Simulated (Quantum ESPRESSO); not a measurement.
# SrCo2As2: which magnetic order is lowest

Wanted: the moments of SrCo2As2 and the energy of each order that was tried.

Program: Quantum ESPRESSO 7.5. Level of theory: PBEsol; plane waves with GBRV 1.5 PBEsol potentials, no spin-orbit coupling. Results are calculated unless marked as measured.

## (1) Starting point

Symmetry: I4/mmm, No. 139, tetragonal system. Conventional cell: a = 3.982 Å, b = 3.982 Å, c = 11.449 Å, α = 90.00°, β = 90.00°, γ = 90.00°. Sr has 8 As at 3.29 Å and 8 Co at 3.49 Å nearest. Co has 4 As at 2.30 Å and 4 Co at 2.82 Å and 4 Sr at 3.49 Å nearest. Nearest to As lie 4 Co at 2.30 Å and 4 Sr at 3.29 Å. Farther neighbours are not listed.

The cell comes from Materials Project 2023-11-01, a database of computed structures, and need not be the stable phase.

## (2) Run 1, typed as ferro ++

The signs are those of the starting moments on the seeded atoms, the atoms that are given a moment.

File pw.in:

```
&CONTROL
  calculation = 'scf'
  prefix = 'pwscf'
  outdir = './tmp'
  pseudo_dir = './pseudo'
  disk_io = 'nowf'
/
&SYSTEM
  ibrav = 0
  nat = 5
  ntyp = 3
  ecutwfc = 40
  ecutrho = 280
  nbnd = 39
  occupations = 'smearing'
  smearing = 'fd'
  degauss = 0.00734986
  nspin = 2
  starting_magnetization(1) = 0
  starting_magnetization(2) = 0.1176
  starting_magnetization(3) = 0
/
&ELECTRONS
  conv_thr = 1d-08
  electron_maxstep = 150
  mixing_beta = 0.3
/
ATOMIC_SPECIES
Sr     87.6200 sr_pbesol_v1.uspp.F.UPF
Co     58.9332 co_pbesol_v1.2.uspp.F.UPF
As     74.9216 as_pbesol_v1.uspp.F.UPF
CELL_PARAMETERS angstrom
  -1.9907572976    1.9907572976    5.7243631815
   1.9907572976   -1.9907572976    5.7243631815
   1.9907572976    1.9907572976   -5.7243631815
ATOMIC_POSITIONS crystal
Sr      0.0000000000    0.0000000000    0.0000000000
Co      0.7500000000    0.2500000000    0.5000000000
Co      0.2500000000    0.7500000000    0.5000000000
As      0.3513547100    0.3513547100    0.0000000000
As      0.6486452900    0.6486452900    0.0000000000
K_POINTS automatic
10 10 10 0 0 0
```

Started as:

```
> OMP_NUM_THREADS=1 mpirun -n 4 pw.x -nk 4 -in pw.in > pw.out
```

The program printed:

```text
Program PWSCF v.7.5 starts

     Message from routine setup:
     using ibrav=0 with symmetry is DISCOURAGED, use correct ibrav instead

     K-points division:     npool     =       4
     Subspace diagonalization in iterative solution of the eigenvalue problem:

     G-vector sticks info
     --------------------
     sticks:   dense  smooth     PW     G-vecs:    dense   smooth      PW
     Sum        2573    1471    525                48449    20951    4441

     Using Slab Decomposition

     bravais-lattice index     =            0
     lattice parameter (alat)  =      12.0550  a.u.
     unit-cell volume          =     612.3792 (a.u.)^3
     number of atoms/cell      =            5
     number of atomic types    =            3
     number of electrons       =        54.00
     number of Kohn-Sham states=           39
     kinetic-energy cutoff     =      40.0000  Ry
     charge density cutoff     =     280.0000  Ry
     scf convergence threshold =      1.0E-08
     mixing beta               =       0.3000
     number of iterations used =            8  plain     mixing
     Exchange-correlation= SLA  PW   PSX  PSC
                           (   1   4  10   8   0   0   0)

     celldm(1)=  12.054996  celldm(2)=   0.000000  celldm(3)=   0.000000
     celldm(4)=   0.000000  celldm(5)=   0.000000  celldm(6)=   0.000000

     crystal axes: (cart. coord. in units of alat)
               a(1) = (  -0.312069   0.312069   0.897344 )
               a(2) = (   0.312069  -0.312069   0.897344 )
               a(3) = (   0.312069   0.312069  -0.897344 )

     reciprocal axes: (cart. coord. in units 2 pi/alat)
               b(1) = ( -0.000000  1.602212  0.557200 )
               b(2) = (  1.602212 -0.000000  0.557200 )
               b(3) = (  1.602212  1.602212  0.000000 )

     PseudoPot. # 1 for Sr read from file:
     sr_pbesol_v1.uspp.F.UPF
     Pseudo is Ultrasoft + core correction, Zval = 10.0
     Generated by new atomic code, or converted to UPF format
     Using radial grid of  883 points,  6 beta functions with:
                l(1) =   0
                l(2) =   0
                l(3) =   1
                l(4) =   1
                l(5) =   2
                l(6) =   2
     Q(r) pseudized with  6 coefficients,  rinner =    1.400   1.400   1.400
                                                       1.400   1.400

     PseudoPot. # 2 for Co read from file:
     co_pbesol_v1.2.uspp.F.UPF
     Pseudo is Ultrasoft + core correction, Zval = 17.0
     Generated by new atomic code, or converted to UPF format
     Using radial grid of  863 points,  6 beta functions with:
                l(1) =   0
                l(2) =   0
                l(3) =   1
                l(4) =   1
                l(5) =   2
                l(6) =   2
     Q(r) pseudized with  8 coefficients,  rinner =    1.200   1.200   1.200
                                                       1.200   1.200

     PseudoPot. # 3 for As read from file:
     as_pbesol_v1.uspp.F.UPF
     Pseudo is Ultrasoft + core correction, Zval =  5.0
     Generated by new atomic code, or converted to UPF format
     Using radial grid of  875 points,  6 beta functions with:
                l(1) =   0
                l(2) =   0
                l(3) =   1
                l(4) =   1
                l(5) =   2
                l(6) =   2
     Q(r) pseudized with  8 coefficients,  rinner =    1.300   1.300   1.300
                                                       1.300   1.300

     atomic species   valence    mass     pseudopotential
     Sr               10.00    87.62000     Sr( 1.00)
     Co               17.00    58.93320     Co( 1.00)
     As                5.00    74.92160     As( 1.00)

     Starting magnetic structure
     atomic species   magnetization
     Sr              0.000
     Co              0.118
     As              0.000

     16 Sym. Ops., with inversion, found

   Cartesian axes

     site n.     atom                  positions (alat units)
         1        Sr     tau(   1) = (   0.0000000   0.0000000   0.0000000  )
         2        Co     tau(   2) = (   0.0000000   0.3120686   0.4486720  )
         3        Co     tau(   3) = (   0.3120686   0.0000000   0.4486720  )
         4        As     tau(   4) = (   0.0000000   0.0000000   0.6305721  )
         5        As     tau(   5) = (   0.0000000   0.0000000   1.1641160  )

     number of k points=   102  Fermi-Dirac smearing, width (Ry)=  0.0073

     Number of k-points >= 100: set verbosity='high' to print them.

     Dense  grid:    48449 G-vectors     FFT dimensions: (  72,  72,  72)

     Smooth grid:    20951 G-vectors     FFT dimensions: (  50,  50,  50)

     Check: negative core charge=   -0.000012
     Generating pointlists ...
     new r_m :   0.2127 (alat units)  2.5644 (a.u.) for type    1
     new r_m :   0.1490 (alat units)  1.7962 (a.u.) for type    2
     new r_m :   0.1490 (alat units)  1.7962 (a.u.) for type    3

     Initial potential from superposition of free atoms

     starting charge      51.9688, renormalised to      54.0000

     negative rho (up, down):  3.319E-02 3.319E-02
     Starting wfcs are   47 randomized atomic wfcs

     Self-consistent Calculation

     iteration #  1     ecut=    40.00 Ry     beta= 0.30
     Davidson diagonalization with overlap
     ethr =  1.00E-02,  avg # of iterations =  3.3

     negative rho (up, down):  3.250E-02 3.250E-02

     total energy              =    -739.47719228 Ry
     estimated scf accuracy    <      19.91588249 Ry

     total magnetization       =     2.04 Bohr mag/cell
     absolute magnetization    =     2.73 Bohr mag/cell

     iteration #  2     ecut=    40.00 Ry     beta= 0.30
     Davidson diagonalization with overlap
     ethr =  1.00E-02,  avg # of iterations =  3.0

     negative rho (up, down):  3.225E-02 3.225E-02

     total energy              =    -745.58874753 Ry
     estimated scf accuracy    <      27.79597481 Ry

     total magnetization       =     0.17 Bohr mag/cell
     absolute magnetization    =     0.22 Bohr mag/cell

     iteration #  3     ecut=    40.00 Ry     beta= 0.30
     Davidson diagonalization with overlap
     ethr =  1.00E-02,  avg # of iterations =  2.0

     negative rho (up, down):  3.216E-02 3.216E-02

     total energy              =    -746.07611292 Ry
     estimated scf accuracy    <       3.07841019 Ry

     total magnetization       =     0.83 Bohr mag/cell
     absolute magnetization    =     1.07 Bohr mag/cell

     [... further iterations left out ...]

     iteration # 14     ecut=    40.00 Ry     beta= 0.30
     Davidson diagonalization with overlap
     ethr =  1.34E-08,  avg # of iterations =  2.0

     negative rho (up, down):  3.295E-02 3.296E-02

     total energy              =    -746.79313547 Ry
     estimated scf accuracy    <       0.00000384 Ry

     total magnetization       =     1.07 Bohr mag/cell
     absolute magnetization    =     1.17 Bohr mag/cell

     iteration # 15     ecut=    40.00 Ry     beta= 0.30
     Davidson diagonalization with overlap
     ethr =  7.11E-09,  avg # of iterations =  1.7

     negative rho (up, down):  3.295E-02 3.296E-02

     total energy              =    -746.79313657 Ry
     estimated scf accuracy    <       0.00000085 Ry

     total magnetization       =     1.07 Bohr mag/cell
     absolute magnetization    =     1.17 Bohr mag/cell

     iteration # 16     ecut=    40.00 Ry     beta= 0.30
     Davidson diagonalization with overlap
     ethr =  1.57E-09,  avg # of iterations =  3.4

     negative rho (up, down):  3.295E-02 3.296E-02

     total energy              =    -746.79313700 Ry
     estimated scf accuracy    <       0.00000007 Ry

     total magnetization       =     1.06 Bohr mag/cell
     absolute magnetization    =     1.16 Bohr mag/cell

     iteration # 17     ecut=    40.00 Ry     beta= 0.30
     Davidson diagonalization with overlap
     ethr =  1.23E-10,  avg # of iterations =  3.9

     negative rho (up, down):  3.295E-02 3.296E-02

     Magnetic moment per site  (integrated on atomic sphere of radius R)
     atom   1 (R=0.213)  charge=  8.2890  magn=  0.0106
     atom   2 (R=0.149)  charge= 15.2621  magn=  0.5192
     atom   3 (R=0.149)  charge= 15.2621  magn=  0.5192
     atom   4 (R=0.149)  charge=  2.3807  magn= -0.0016
     atom   5 (R=0.149)  charge=  2.3807  magn= -0.0016

     End of self-consistent calculation

     Number of k-points >= 100: set verbosity='high' to print the bands.

     the Fermi energy is    11.3749 ev

!    total energy              =    -746.79313705 Ry
     estimated scf accuracy    <          3.2E-09 Ry
     smearing contrib. (-TS)   =      -0.00861090 Ry
     internal energy E=F+TS    =    -746.78452616 Ry

     The total energy is F=E-TS. E is the sum of the following terms:
     one-electron contribution =    -570.05361940 Ry
     hartree contribution      =     308.75342936 Ry
     xc contribution           =    -145.72759994 Ry
     ewald contribution        =    -339.75673617 Ry

     total magnetization       =     1.06 Bohr mag/cell
     absolute magnetization    =     1.16 Bohr mag/cell

     convergence has been achieved in  17 iterations

=------------------------------------------------------------------------------=
   JOB DONE.
=------------------------------------------------------------------------------=
```

Elapsed: 3.3 min, on 4 MPI ranks of Intel Xeon Platinum 8488C (Sapphire Rapids), shared host; peak memory 0.89 GiB; 13 min of CPU time.

Spin moment in the atom's sphere by atom:

```
atom  spin moment in the atom's sphere (μB)
 Sr1                                  0.011
 Co2                                  0.519
 Co3                                  0.519
 As4                                 -0.002
 As5                                 -0.002
```

Numbers from this step:

```yaml
smearing_term_ts: 0.1172 eV
magnetization: 1.062 μB
absolute_magnetization: 1.162 μB
final_state: ferromagnetic
```

## (3) Start 2: antiferro q=(0,0,1/2) +−+−

The cell is doubled to 10 atoms to hold this order. The wavevector q is in fractions of the reciprocal vectors of the crystal's primitive cell, as the cells of these inputs are built from it; moments change sign between cells as cos(2π q·R).

File pw.in:

```
&CONTROL
  calculation = 'scf'
  prefix = 'pwscf'
  outdir = './tmp'
  pseudo_dir = './pseudo'
  disk_io = 'nowf'
/
&SYSTEM
  ibrav = 0
  nat = 10
  ntyp = 4
  ecutwfc = 40
  ecutrho = 280
  nbnd = 69
  occupations = 'smearing'
  smearing = 'fd'
  degauss = 0.00734986
  nspin = 2
  starting_magnetization(1) = 0
  starting_magnetization(2) = 0.1176
  starting_magnetization(3) = -0.1176
  starting_magnetization(4) = 0
/
&ELECTRONS
  conv_thr = 2d-08
  electron_maxstep = 150
  mixing_beta = 0.3
/
ATOMIC_SPECIES
Sr     87.6200 sr_pbesol_v1.uspp.F.UPF
Co1    58.9332 co_pbesol_v1.2.uspp.F.UPF
Co2    58.9332 co_pbesol_v1.2.uspp.F.UPF
As     74.9216 as_pbesol_v1.uspp.F.UPF
CELL_PARAMETERS angstrom
  -1.9907572976    1.9907572976    5.7243631815
   1.9907572976   -1.9907572976    5.7243631815
   3.9815145952    3.9815145952  -11.4487263630
ATOMIC_POSITIONS crystal
Sr      0.0000000000    0.0000000000    0.0000000000
Sr      0.0000000000    0.0000000000    0.5000000000
Co1     0.7500000000    0.2500000000    0.2500000000
Co2     0.7500000000    0.2500000000    0.7500000000
Co1     0.2500000000    0.7500000000    0.2500000000
Co2     0.2500000000    0.7500000000    0.7500000000
As      0.3513547100    0.3513547100    0.0000000000
As      0.3513547100    0.3513547100    0.5000000000
As      0.6486452900    0.6486452900    0.0000000000
As      0.6486452900    0.6486452900    0.5000000000
K_POINTS automatic
10 10 5 0 0 0
```

The program printed:

```text
[banner, memory and clock lines left out]
Program PWSCF v.7.5 starts

     Message from routine setup:
     using ibrav=0 with symmetry is DISCOURAGED, use correct ibrav instead

     bravais-lattice index     =            0
     lattice parameter (alat)  =      12.0550  a.u.
     unit-cell volume          =    1224.7583 (a.u.)^3
     number of atoms/cell      =           10
     number of atomic types    =            4
     number of electrons       =       108.00
     number of Kohn-Sham states=           69
     kinetic-energy cutoff     =      40.0000  Ry
     charge density cutoff     =     280.0000  Ry
     scf convergence threshold =      2.0E-08
     mixing beta               =       0.3000
     number of iterations used =            8  plain     mixing
     Exchange-correlation= SLA  PW   PSX  PSC
                           (   1   4  10   8   0   0   0)

     celldm(1)=  12.054996  celldm(2)=   0.000000  celldm(3)=   0.000000
     celldm(4)=   0.000000  celldm(5)=   0.000000  celldm(6)=   0.000000

     crystal axes: (cart. coord. in units of alat)
               a(1) = (  -0.312069   0.312069   0.897344 )
               a(2) = (   0.312069  -0.312069   0.897344 )
               a(3) = (   0.624137   0.624137  -1.794688 )

     reciprocal axes: (cart. coord. in units 2 pi/alat)
               b(1) = ( -0.000000  1.602212  0.557200 )
               b(2) = (  1.602212 -0.000000  0.557200 )
               b(3) = (  0.801106  0.801106  0.000000 )

     PseudoPot. # 1 for Sr read from file:
     sr_pbesol_v1.uspp.F.UPF
     Pseudo is Ultrasoft + core correction, Zval = 10.0

     PseudoPot. # 2 for Co read from file:
     co_pbesol_v1.2.uspp.F.UPF
     Pseudo is Ultrasoft + core correction, Zval = 17.0

     PseudoPot. # 3 for Co read from file:
     co_pbesol_v1.2.uspp.F.UPF
     Pseudo is Ultrasoft + core correction, Zval = 17.0

     PseudoPot. # 4 for As read from file:
     as_pbesol_v1.uspp.F.UPF
     Pseudo is Ultrasoft + core correction, Zval =  5.0

     atomic species   valence    mass     pseudopotential
     Sr               10.00    87.62000     Sr( 1.00)
     Co1              17.00    58.93320     Co( 1.00)
     Co2              17.00    58.93320     Co( 1.00)
     As                5.00    74.92160     As( 1.00)

     Starting magnetic structure
     atomic species   magnetization
     Sr              0.000
     Co1             0.118
     Co2            -0.118
     As              0.000

      8 Sym. Ops., with inversion, found ( 4 have fractional translation)

   Cartesian axes

     site n.     atom                  positions (alat units)
         1        Sr     tau(   1) = (   0.0000000   0.0000000   0.0000000  )
         2        Sr     tau(   2) = (   0.3120686   0.3120686  -0.8973440  )
         3        Co1    tau(   3) = (   0.0000000   0.3120686   0.4486720  )
         4        Co2    tau(   4) = (   0.3120686   0.6241373  -0.4486720  )
         5        Co1    tau(   5) = (   0.3120686   0.0000000   0.4486720  )
         6        Co2    tau(   6) = (   0.6241373   0.3120686  -0.4486720  )
         7        As     tau(   7) = (   0.0000000   0.0000000   0.6305721  )
         8        As     tau(   8) = (   0.3120686   0.3120686  -0.2667719  )
         9        As     tau(   9) = (  -0.0000000  -0.0000000   1.1641160  )
        10        As     tau(  10) = (   0.3120686   0.3120686   0.2667719  )

     number of k points=    93  Fermi-Dirac smearing, width (Ry)=  0.0073
                       cart. coord. in units 2pi/alat
        k(    1) = (   0.0000000   0.0000000   0.0000000), wk =   0.0020000
        k(    2) = (   0.1602212   0.1602212   0.0000000), wk =   0.0040000
        k(    3) = (   0.3204423   0.3204423   0.0000000), wk =   0.0040000
        k(    4) = (   0.1602212  -0.0000000   0.0557200), wk =   0.0160000
        k(    5) = (   0.3204423   0.1602212   0.0557200), wk =   0.0160000
        [... 88 further k-points ...]

     Dense  grid:    96957 G-vectors     FFT dimensions: (  72,  72, 144)

     Smooth grid:    41913 G-vectors     FFT dimensions: (  50,  50, 100)

     Check: negative core charge=   -0.000012
     Generating pointlists ...
     new r_m :   0.2127 (alat units)  2.5644 (a.u.) for type    1
     new r_m :   0.1490 (alat units)  1.7962 (a.u.) for type    2
     new r_m :   0.1490 (alat units)  1.7962 (a.u.) for type    3
     new r_m :   0.1490 (alat units)  1.7962 (a.u.) for type    4

     Initial potential from superposition of free atoms

     starting charge     103.9375, renormalised to     108.0000

     negative rho (up, down):  6.638E-02 6.638E-02
     Starting wfcs are   94 randomized atomic wfcs

     Self-consistent Calculation

     iteration #  1     ecut=    40.00 Ry     beta= 0.30
     Davidson diagonalization with overlap
     ethr =  1.00E-02,  avg # of iterations =  3.0

     negative rho (up, down):  6.498E-02 6.498E-02

     total energy              =   -1479.87416269 Ry
     estimated scf accuracy    <      37.82922110 Ry

     total magnetization       =     0.00 Bohr mag/cell
     absolute magnetization    =     6.02 Bohr mag/cell

     iteration #  2     ecut=    40.00 Ry     beta= 0.30
     Davidson diagonalization with overlap
     ethr =  1.00E-02,  avg # of iterations =  3.0

     negative rho (up, down):  6.448E-02 6.448E-02

     total energy              =   -1491.04793771 Ry
     estimated scf accuracy    <      53.50572052 Ry

     total magnetization       =    -0.00 Bohr mag/cell
     absolute magnetization    =     0.43 Bohr mag/cell

     [... further iterations left out ...]

     iteration # 20     ecut=    40.00 Ry     beta= 0.30
     Davidson diagonalization with overlap
     ethr =  2.41E-10,  avg # of iterations =  3.7

     negative rho (up, down):  6.590E-02 6.590E-02

     total energy              =   -1493.58367873 Ry
     estimated scf accuracy    <       0.00000005 Ry

     total magnetization       =     0.01 Bohr mag/cell
     absolute magnetization    =     1.86 Bohr mag/cell

     iteration # 21     ecut=    40.00 Ry     beta= 0.30
     Davidson diagonalization with overlap
     ethr =  4.34E-11,  avg # of iterations =  4.6

     negative rho (up, down):  6.590E-02 6.590E-02

     Magnetic moment per site  (integrated on atomic sphere of radius R)
     atom   1 (R=0.213)  charge=  8.2890  magn=  0.0000
     atom   2 (R=0.213)  charge=  8.2890  magn=  0.0000
     atom   3 (R=0.149)  charge= 15.2628  magn=  0.4113
     atom   4 (R=0.149)  charge= 15.2628  magn= -0.4081
     atom   5 (R=0.149)  charge= 15.2628  magn=  0.4113
     atom   6 (R=0.149)  charge= 15.2628  magn= -0.4081
     atom   7 (R=0.149)  charge=  2.3805  magn= -0.0000
     atom   8 (R=0.149)  charge=  2.3805  magn= -0.0000
     atom   9 (R=0.149)  charge=  2.3805  magn= -0.0000
     atom  10 (R=0.149)  charge=  2.3805  magn= -0.0000

     End of self-consistent calculation

     Number of k-points >= 100: set verbosity='high' to print the bands.

     the Fermi energy is    11.3935 ev

!    total energy              =   -1493.58367910 Ry
     estimated scf accuracy    <       0.00000002 Ry
     smearing contrib. (-TS)   =      -0.02188013 Ry
     internal energy E=F+TS    =   -1493.56179897 Ry

     The total energy is F=E-TS. E is the sum of the following terms:
     one-electron contribution =   -1140.10799208 Ry
     hartree contribution      =     617.50371087 Ry
     xc contribution           =    -291.44404541 Ry
     ewald contribution        =    -679.51347235 Ry

     total magnetization       =     0.01 Bohr mag/cell
     absolute magnetization    =     1.85 Bohr mag/cell

     convergence has been achieved in  21 iterations
```

The job ended after 16 min (4 MPI ranks; peak memory 2 GiB; 63 min of CPU time).

Spin moment in the atom's sphere by atom:

```
atom  spin moment in the atom's sphere (μB)
 Sr1                                  0.000
 Sr2                                  0.000
 Co3                                  0.411
 Co4                                 -0.408
 Co5                                  0.411
 Co6                                 -0.408
 As7                                  0.000
 As8                                  0.000
 As9                                  0.000
As10                                  0.000
```

This step gave:

```
smearing term TS       : 0.2977 eV
magnetization          : 0.007 μB
absolute magnetization : 1.855 μB
final state            : antiferromagnetic
```

[end of part 1 of 2]

[Logs and program files are shortened in this print: banners, set-up blocks, solver, clock and traceback lines can be left out without a mark of their own.]

[Logs are printed without paths, hosts, clocks, repeated set-up lines and the standing remarks that a program may print on its own settings, such as how far it seeks lower states.]

[Hosts, paths, dates, database ids (printed as entryN), source tags and the programs' standing remarks are cut or masked in the printed files.]

[Where a cell is said to come from a database of computed structures, the database is the Materials Project.]
